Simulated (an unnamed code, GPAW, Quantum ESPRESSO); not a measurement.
# Photoemission of the MXene Zr3N2 with OH ends, part 6 of 9

What would XPS and angle-resolved spectra of the MXene Zr3N2 with OH ends look like?

unnamed code, Quantum ESPRESSO 7.5 and GPAW 26.7.0; DFT, PBE, plane-wave PAW, default files, scalar-relativistic (the session's first sound run).

So far, work function, upper face (eV): step 2 (relaxing the atoms, PBE) 2.34; step 3 (layer-resolved bands, DOS and potential, PBE) 2.34; step 5 (Quantum ESPRESSO: planar potential) 2.35.

### Step 7. Quantum ESPRESSO: bands

Level of this step: DFT, PBE, plane waves, ultrasoft GBRV pseudopotentials, scalar-relativistic (Quantum ESPRESSO).

The bands are solved at chosen points on the fixed potential, and their plane-wave coefficients give each state's share by layer.

File bands.in:

```
&control
  calculation = 'bands'
  prefix = 'pes'
  outdir = './tmp'
  pseudo_dir = './pp'
  verbosity = 'high'
/
&system
  ibrav = 0
  nat = 9
  ntyp = 4
  ecutwfc = 40.0
  ecutrho = 200.0
  occupations = 'smearing'
  nbnd = 39
  smearing = 'fd'
  degauss = 0.00367
/
&electrons
  conv_thr = 5.4e-08
  mixing_beta = 0.3
  electron_maxstep = 120
  mixing_mode = 'local-TF'
  diago_full_acc = .true.
/
ATOMIC_SPECIES
H 1.0080 h_pbe_v1.4.uspp.F.UPF
O 15.9990 o_pbe_v1.2.uspp.F.UPF
Zr 91.2240 zr_pbe_v1.uspp.F.UPF
N 14.0070 n_pbe_v1.2.uspp.F.UPF
CELL_PARAMETERS angstrom
 3.256329625 0.000000000 -0.000000000
 -1.628164812 2.820064178 0.000000000
 -0.000000000 0.000000000 24.260000000
ATOMIC_POSITIONS crystal
H 0.666666667 0.333333333 0.701609543
O 0.666666667 0.333333333 0.661317055
Zr 0.333333333 0.666666667 0.605351351
N 0.000000000 0.000000000 0.555540613
Zr 0.666666667 0.333333333 0.500000000
N 0.333333333 0.666666667 0.444459387
Zr 0.000000000 0.000000000 0.394648649
O 0.666666667 0.333333333 0.338682945
H 0.666666667 0.333333333 0.298390457
K_POINTS crystal
48
 0.33333333 0.33333333 0.00000000 1
 0.31666667 0.31666667 0.00000000 1
 0.30000000 0.30000000 0.00000000 1
 0.28333333 0.28333333 0.00000000 1
 0.26666667 0.26666667 0.00000000 1
 0.25000000 0.25000000 0.00000000 1
 ! [... 40 more points ...]
 0.36666667 0.26666667 0.00000000 1
 0.35000000 0.30000000 0.00000000 1
```

Command:

```
$ OMP_NUM_THREADS=1 mpirun -n 8 pw.x -nk 8 -in bands.in > bands.out
```

Log:

```text
[banner, memory and clock lines left out]
Program PWSCF v.7.5 starts

          URL

     Atomic positions and unit cell read from directory:
     ./tmp/pes.save/

     Message from routine setup:
     using ibrav=0 with symmetry is DISCOURAGED, use correct ibrav instead

     G-vector sticks info

     bravais-lattice index     =            0
     lattice parameter (alat)  =       6.1536  a.u.
     unit-cell volume          =    1503.4007 (a.u.)^3
     number of atoms/cell      =            9
     number of atomic types    =            4
     number of electrons       =        60.00
     number of Kohn-Sham states=           39
     kinetic-energy cutoff     =      40.0000  Ry
     charge density cutoff     =     200.0000  Ry
     Exchange-correlation= SLA  PW   PBE  PBE
                           (   1   4   3   4   0   0   0)

     celldm(1)=   6.153571  celldm(2)=   0.000000  celldm(3)=   0.000000
     celldm(4)=   0.000000  celldm(5)=   0.000000  celldm(6)=   0.000000

     crystal axes: (cart. coord. in units of alat)
               a(1) = (   1.000000   0.000000  -0.000000 )
               a(2) = (  -0.500000   0.866025   0.000000 )
               a(3) = (  -0.000000   0.000000   7.450106 )

     reciprocal axes: (cart. coord. in units 2 pi/alat)
               b(1) = (  1.000000  0.577350  0.000000 )
               b(2) = ( -0.000000  1.154701 -0.000000 )
               b(3) = (  0.000000  0.000000  0.134226 )

     PseudoPot. # 1 for H  read from file:
     ./pp/h_pbe_v1.4.uspp.F.UPF
     Pseudo is Ultrasoft, Zval =  1.0
     Generated by new atomic code, or converted to UPF format
     Using radial grid of  615 points,  2 beta functions with:
                l(1) =   0
                l(2) =   0
     Q(r) pseudized with  8 coefficients,  rinner =    0.700

     PseudoPot. # 2 for O  read from file:
     ./pp/o_pbe_v1.2.uspp.F.UPF
     Pseudo is Ultrasoft + core correction, Zval =  6.0
     Generated by new atomic code, or converted to UPF format
     Using radial grid of  737 points,  5 beta functions with:
                l(1) =   0
                l(2) =   0
                l(3) =   1
                l(4) =   1
                l(5) =   2
     Q(r) pseudized with  8 coefficients,  rinner =    0.900   0.900   0.900
                                                       0.900   0.900

     PseudoPot. # 3 for Zr read from file:
     ./pp/zr_pbe_v1.uspp.F.UPF
     Pseudo is Ultrasoft + core correction, Zval = 12.0
     Generated by new atomic code, or converted to UPF format
     Using radial grid of  887 points,  6 beta functions with:
                l(1) =   0
                l(2) =   0
                l(3) =   1
                l(4) =   1
                l(5) =   2
                l(6) =   2
     Q(r) pseudized with  6 coefficients,  rinner =    1.200   1.200   1.200
                                                       1.200   1.200

     PseudoPot. # 4 for N  read from file:
     ./pp/n_pbe_v1.2.uspp.F.UPF
     Pseudo is Ultrasoft + core correction, Zval =  5.0
     Generated by new atomic code, or converted to UPF format
     Using radial grid of  729 points,  4 beta functions with:
                l(1) =   0
                l(2) =   0
                l(3) =   1
                l(4) =   1
     Q(r) pseudized with  8 coefficients,  rinner =    0.900   0.900   0.900

     atomic species   valence    mass     pseudopotential
     H                 1.00     1.00800     H ( 1.00)
     O                 6.00    15.99900     O ( 1.00)
     Zr               12.00    91.22400     Zr( 1.00)
     N                 5.00    14.00700     N ( 1.00)

     12 Sym. Ops., with inversion, found ( 6 have fractional translation)

                                    s                        frac. trans.

      isym =  1     identity

 cryst.   s( 1) = (     1          0          0      )
                  (     0          1          0      )
                  (     0          0          1      )

 cart.    s( 1) = (  1.0000000 -0.0000000  0.0000000 )
                  (  0.0000000  1.0000000  0.0000000 )
                  (  0.0000000  0.0000000  1.0000000 )

      isym =  2     180 deg rotation - cart. axis [1,0,0]

 cryst.   s( 2) = (     1          0          0      )    f =( -0.3333333 )
                  (    -1         -1          0      )       (  0.3333333 )
                  (     0          0         -1      )       ( -0.0000000 )

 cart.    s( 2) = (  1.0000000 -0.0000000  0.0000000 )    f =( -0.5000000 )
                  (  0.0000000 -1.0000000  0.0000000 )       (  0.2886751 )
                  (  0.0000000  0.0000000 -1.0000000 )       ( -0.0000000 )

      isym =  3     120 deg rotation - cryst. axis [0,0,1]

 cryst.   s( 3) = (     0          1          0      )
                  (    -1         -1          0      )
                  (     0          0          1      )

 cart.    s( 3) = ( -0.5000000 -0.8660254  0.0000000 )
                  (  0.8660254 -0.5000000  0.0000000 )
                  (  0.0000000  0.0000000  1.0000000 )

      isym =  4     120 deg rotation - cryst. axis [0,0,-1]

 cryst.   s( 4) = (    -1         -1          0      )
                  (     1          0          0      )
                  (     0          0          1      )

 cart.    s( 4) = ( -0.5000000  0.8660254  0.0000000 )
                  ( -0.8660254 -0.5000000  0.0000000 )
                  (  0.0000000  0.0000000  1.0000000 )

      isym =  5     180 deg rotation - cryst. axis [0,1,0]

 cryst.   s( 5) = (    -1         -1          0      )    f =( -0.3333333 )
                  (     0          1          0      )       (  0.3333333 )
                  (     0          0         -1      )       ( -0.0000000 )

 cart.    s( 5) = ( -0.5000000 -0.8660254  0.0000000 )    f =( -0.5000000 )
                  ( -0.8660254  0.5000000  0.0000000 )       (  0.2886751 )
                  (  0.0000000  0.0000000 -1.0000000 )       ( -0.0000000 )

      isym =  6     180 deg rotation - cryst. axis [1,1,0]

 cryst.   s( 6) = (     0          1          0      )    f =( -0.3333333 )
                  (     1          0          0      )       (  0.3333333 )
                  (     0          0         -1      )       ( -0.0000000 )

 cart.    s( 6) = ( -0.5000000  0.8660254  0.0000000 )    f =( -0.5000000 )
                  (  0.8660254  0.5000000  0.0000000 )       (  0.2886751 )
                  (  0.0000000  0.0000000 -1.0000000 )       ( -0.0000000 )

      isym =  7     inversion

 cryst.   s( 7) = (    -1          0          0      )    f =( -0.3333333 )
                  (     0         -1          0      )       (  0.3333333 )
                  (     0          0         -1      )       ( -0.0000000 )

[...]
k(   14) = (   0.1166667   0.2020726   0.0000000), wk =   0.0416667
        k(   15) = (   0.1000000   0.1732051   0.0000000), wk =   0.0416667
        k(   16) = (   0.0833333   0.1443376   0.0000000), wk =   0.0416667
[...]
cryst. coord.
[...]
k(   41) = (   0.4666667   0.0666667   0.0000000), wk =   0.0416667
        k(   42) = (   0.4500000   0.1000000   0.0000000), wk =   0.0416667
        k(   43) = (   0.4333333   0.1333333   0.0000000), wk =   0.0416667
        k(   44) = (   0.4166667   0.1666667   0.0000000), wk =   0.0416667
        k(   45) = (   0.4000000   0.2000000   0.0000000), wk =   0.0416667
        k(   46) = (   0.3833333   0.2333333   0.0000000), wk =   0.0416667
        k(   47) = (   0.3666667   0.2666667   0.0000000), wk =   0.0416667
        k(   48) = (   0.3500000   0.3000000   0.0000000), wk =   0.0416667

     Dense  grid:    71661 G-vectors     FFT dimensions: (  27,  27, 216)

     Smooth grid:    51533 G-vectors     FFT dimensions: (  27,  27, 192)

     Check: negative core charge=   -0.000001

     The potential is recalculated from file :
     ./tmp/pes.save/charge-density

     negative rho (up, down):  1.868E-01 0.000E+00
     Starting wfcs are   57 randomized atomic wfcs

     Band Structure Calculation
     Davidson diagonalization with overlap

     Computing kpt #:     1  of     6 on this pool

     Computing kpt #:     2  of     6 on this pool

     Computing kpt #:     3  of     6 on this pool

     Computing kpt #:     4  of     6 on this pool

     Computing kpt #:     5  of     6 on this pool

     Computing kpt #:     6  of     6 on this pool

     ethr =  9.00E-11,  avg # of iterations = 51.0

     End of band structure calculation

          k = 0.3333 0.5774 0.0000 (  6414 PWs)   bands (ev):

   -44.8105 -44.8105 -44.3804 -23.3551 -23.3094 -23.3094 -23.2789 -23.0330
   -23.0330 -22.6431 -22.6431 -22.4739 -16.8321 -16.8312 -10.1010 -10.1010
    -4.8167  -4.8156  -1.8429  -1.8429  -1.5536  -1.5536  -1.3673  -0.2634
    -0.2634  -0.1716  -0.0551  -0.0551   5.3094   5.3674   5.3674   5.9412
     6.5162   6.5162   8.1631   8.1998   8.1998   9.1125   9.1331

          k = 0.3167 0.5485 0.0000 (  6430 PWs)   bands (ev):

   -44.8110 -44.8109 -44.3807 -23.3809 -23.3388 -23.2728 -23.2541 -23.0464
   -23.0190 -22.6597 -22.6238 -22.4724 -16.8329 -16.8321 -10.1421 -10.0618
    -4.8175  -4.8170  -1.8760  -1.8588  -1.5688  -1.5267  -1.3145  -0.2854
    -0.2565  -0.1641  -0.0769  -0.0216   5.0698   5.1510   5.8293   5.8696
     6.3871   6.7418   8.0740   8.1232   8.3550   9.0542   9.1012

          k = 0.3000 0.5196 0.0000 (  6422 PWs)   bands (ev):

   -44.8124 -44.8122 -44.3819 -23.4125 -23.3686 -23.2260 -23.2213 -23.0514
   -23.0106 -22.6712 -22.6040 -22.4678 -16.8355 -16.8347 -10.1771 -10.0326
    -4.8213  -4.8206  -1.9444  -1.8972  -1.5597  -1.4619  -1.2352  -0.3146
    -0.2512  -0.1567  -0.0791   0.0118   4.8321   4.9367   5.7493   6.1915
     6.3741   7.0394   7.9686   8.0539   8.4667   8.8822   9.0235

          k = 0.2833 0.4907 0.0000 (  6428 PWs)   bands (ev):

   -44.8148 -44.8144 -44.3839 -23.4354 -23.3883 -23.2073 -23.1683 -23.0431
   -23.0098 -22.6785 -22.5830 -22.4601 -16.8397 -16.8389 -10.2046 -10.0151
    -4.8291  -4.8272  -2.0109  -1.9326  -1.5184  -1.3857  -1.1750  -0.3336
    -0.2432  -0.1609  -0.0623   0.0396   4.6199   4.7265   5.6380   6.1194
     6.7686   7.3273   7.8632   7.9897   8.4251   8.6320   8.9986

          k = 0.2667 0.4619 0.0000 (  6440 PWs)   bands (ev):

[...]
7.1273   7.5484   7.7639   7.9208   8.2254   8.3715   9.0502

          k = 0.2500 0.4330 0.0000 (  6416 PWs)   bands (ev):

[...]
7.3302   7.6060   7.6933   7.8278   7.9978   8.2132   9.0547

          k = 0.2333 0.4041 0.0000 (  6408 PWs)   bands (ev):

[...]
7.2526   7.4074   7.6756   7.7695   7.8678   8.1769   8.8459

          k = 0.2167 0.3753 0.0000 (  6426 PWs)   bands (ev):

[...]
7.0055   7.1110   7.6273   7.7153   7.8160   8.1226   8.5799

          k = 0.2000 0.3464 0.0000 (  6424 PWs)   bands (ev):

[...]
6.7172   6.8034   7.5847   7.6429   7.6916   7.9914   8.3130

          k = 0.1833 0.3175 0.0000 (  6426 PWs)   bands (ev):

[...]
6.4314   6.5043   7.4612   7.5416   7.5613   7.8030   8.0674

          k = 0.1667 0.2887 0.0000 (  6424 PWs)   bands (ev):

[...]
6.1655   6.2214   7.1564   7.3804   7.5464   7.6213   7.8493

          k = 0.1500 0.2598 0.0000 (  6396 PWs)   bands (ev):

[...]
5.9296   5.9605   6.8144   7.1512   7.4884   7.5174   7.6727

          k = 0.1333 0.2309 0.0000 (  6396 PWs)   bands (ev):

[...]
5.7335   5.7417   6.4649   6.9027   7.3818   7.4075   7.5948

          k = 0.1167 0.2021 0.0000 (  6396 PWs)   bands (ev):

[...]
5.5901   5.7024   6.1271   6.6655   7.2630   7.2901   7.5529

          k = 0.1000 0.1732 0.0000 (  6392 PWs)   bands (ev):

[...]
5.5082   5.7725   5.8135   6.4508   7.1322   7.2183   7.4656

          k = 0.0833 0.1443 0.0000 (  6397 PWs)   bands (ev):

[...]
5.4751   5.5387   5.8368   6.2628   7.0174   7.1798   7.2744

[...]
k = 0.4667 0.3464 0.0000 (  6444 PWs)   bands (ev):

[...]
7.4509   7.6886   7.8070   8.2122   8.3419   8.8121   8.9191

          k = 0.4500 0.3753 0.0000 (  6444 PWs)   bands (ev):

[...]
7.2687   7.5650   7.6670   8.2986   8.3896   8.9526   9.0031

          k = 0.4333 0.4041 0.0000 (  6430 PWs)   bands (ev):

[...]
7.0867   7.4184   7.5367   8.3718   8.4263   8.9056   8.9765

          k = 0.4167 0.4330 0.0000 (  6422 PWs)   bands (ev):

[...]
7.1486   7.2492   7.4566   8.4417   8.4468   8.8080   8.9944

          k = 0.4000 0.4619 0.0000 (  6430 PWs)   bands (ev):

[...]
7.0596   7.0903   7.5144   8.4313   8.4939   8.7644   9.0116

          k = 0.3833 0.4907 0.0000 (  6432 PWs)   bands (ev):

[...]
6.8577   6.9567   7.6586   8.3971   8.4549   8.8319   9.0346

          k = 0.3667 0.5196 0.0000 (  6432 PWs)   bands (ev):

   -44.8120 -44.8119 -44.3816 -23.4327 -23.3718 -23.2370 -23.1924 -23.0624
   -23.0000 -22.6822 -22.5924 -22.4698 -16.8356 -16.8347 -10.2007 -10.0081
    -4.8192  -4.8187  -1.9412  -1.9373  -1.6400  -1.4388  -1.1500  -0.3023
    -0.2908  -0.1391  -0.1013   0.0452   4.3973   5.5761   5.8314   5.8915
     6.6604   6.8073   7.8280   8.3418   8.3719   8.9540   9.0693

          k = 0.3500 0.5485 0.0000 (  6440 PWs)   bands (ev):

   -44.8109 -44.8109 -44.3807 -23.3869 -23.3343 -23.2814 -23.2446 -23.0493
   -23.0163 -22.6626 -22.6208 -22.4727 -16.8330 -16.8321 -10.1481 -10.0557
    -4.8173  -4.8167  -1.8746  -1.8633  -1.5947  -1.5179  -1.2951  -0.2752
    -0.2719  -0.1607  -0.0835  -0.0133   4.8639   5.5830   5.6062   5.8347
     6.5074   6.6584   8.0059   8.2676   8.2835   9.0646   9.1107

     XML data file, pseudopotentials, collected wavefunctions

```

A(k,E), total over k along the path and E. Zero: Fermi level.

Ten even steps from '_' (0.08 eV⁻¹) to '@' (5.94 eV⁻¹), each cell a mean:
```
::::::..----::--::--++**++****==--==++####**--::::==++====::
==--..____----::--::::::==--::::====++++==..________::==--==
==--::::::..========++++++++++==--++++==..____________::==--
++::::----==++**##**++========++##**==..______________..==**
----..__........--++**++++++##%%**--..______________......::
__::==..________..--++@@@@@@**--::..::::::........::..__..__
____..====--::::------......::..__________........______..__
________..::--::::..__________....____________________..____
________________________________....________________..______
__________________________________..::____________....______
______________________________________::::______....________
________________________________________..::::::..__________
______________________......________________________________
________________..::--======--::::........::::::..__________
________....::--++++++--::::==++====----::::::::----....____
++++++****##**++======++**++====++==++++++++++++++++****++++
@@@@%%%%%%##**++++==--::::::------==++****++++++++**##%%@@@@
..::::::--==++****++==------==******==------------====--::..
====++**##++==++**####%%%%%%######**********####**==========
%%##++----++**++--::::------::::--==++--::........::--==**%%
--========::..........................--==--::::::::--++==--
________________________________________..::--------::..____
```
Columns: k along the path (Å⁻¹) from 0 to 3.04; rows upwards: E (eV) from -7.7 to 2.03.

Peaks of A(k,E) at the labelled points: for each region the eleven nearest the zero at most, each over 6 % of that point's highest, less those above the energy where the solved bands run out; weight and spread sum the levels within three half widths or 0.3 eV, so near peaks share levels. Peaks of the spectral function, the first 40 of 70 rows:

| point | weight on | E (eV) | A (1/eV) | weight near the peak | rms spread of levels (eV) |
| --- | --- | --- | --- | --- | --- |
| K | total | -6.82 | 5.476 | 4 | 0.145 |
| K | total | -6.54 | 6.106 | 5 | 0.185 |
| K | total | -5.18 | 7.994 | 5 | 0.093 |
| K | total | 0.36 | 6.391 | 3 | 0.027 |
| K | total | 0.94 | 2.813 | 1 | 0 |
| K | total | 1.52 | 4.543 | 2 | 0 |
| K | top | -6.82 | 2.466 | 1.754 | 0.144 |
| K | top | -6.56 | 2.173 | 1.827 | 0.156 |
| K | top | -5.2 | 1.005 | 0.621 | 0.096 |
| K | top | 0.36 | 1.439 | 0.663 | 0.028 |
| K | top | 0.94 | 0.98 | 0.374 | 0 |
| K | top | 1.52 | 1.61 | 0.718 | 0 |
| K | middle | -6.38 | 2.343 | 1.309 | 0.089 |
| K | middle | -5.18 | 5.99 | 3.757 | 0.092 |
| K | middle | 0.36 | 3.513 | 1.674 | 0.027 |
| K | middle | 0.94 | 0.853 | 0.253 | 0 |
| K | middle | 1.52 | 1.322 | 0.564 | 0 |
| Γ | total | -6.82 | 2.564 | 1 | 0 |
| Γ | total | -6.2 | 6.039 | 4 | 0.105 |
| Γ | total | -6.06 | 6.025 | 4 | 0.105 |
| Γ | total | -4.88 | 5.653 | 3 | 0.069 |
| Γ | total | -3.88 | 4.468 | 2 | 0 |
| Γ | total | -0.26 | 7.991 | 5 | 0.103 |
| Γ | total | 0.62 | 3.45 | 3 | 0.144 |
| Γ | total | 0.88 | 5.064 | 3 | 0.144 |
| Γ | total | 1.62 | 4.233 | 3 | 0.209 |
| Γ | total | 2.04 | 2.753 | 2 | 0.188 |
| Γ | top | -6.82 | 0.522 | 0.171 | 0 |
| Γ | top | -6.04 | 2.428 | 1.555 | 0.104 |
| Γ | top | -4.88 | 1.257 | 0.665 | 0.071 |
| Γ | top | -3.88 | 0.77 | 0.335 | 0 |
| Γ | top | -0.2 | 2.593 | 1.582 | 0.106 |
| Γ | top | 0.88 | 1.89 | 1.057 | 0.133 |
| Γ | top | 1.6 | 0.962 | 0.656 | 0.214 |
| Γ | top | 2.04 | 0.626 | 0.405 | 0.187 |
| Γ | middle | -6.84 | 1.521 | 0.659 | 0 |
| Γ | middle | -6.22 | 1.7 | 0.891 | 0.093 |
| Γ | middle | -4.88 | 3.138 | 1.67 | 0.068 |
| Γ | middle | -3.88 | 2.927 | 1.33 | 0 |
| Γ | middle | -0.3 | 3.271 | 1.803 | 0.081 |

Levels are drawn here with a half width of 0.15 eV, so heights of A(k,E) don't compare between steps with other widths.

(Part 6 of 9 ends here.)

[Logs are printed without paths, hosts, clocks, repeated set-up lines and the standing remarks that a program may print on its own settings, such as how far it seeks lower states.]

[Hosts, paths, dates, database ids (printed as entryN), source tags and the programs' standing remarks are cut or masked in the printed files.]

[Maps of the electrostatic potential energy from the unnamed code leave out the sawtooth potential of an applied field or a dipole correction, so their vacuum need not be flat; work functions include it.]
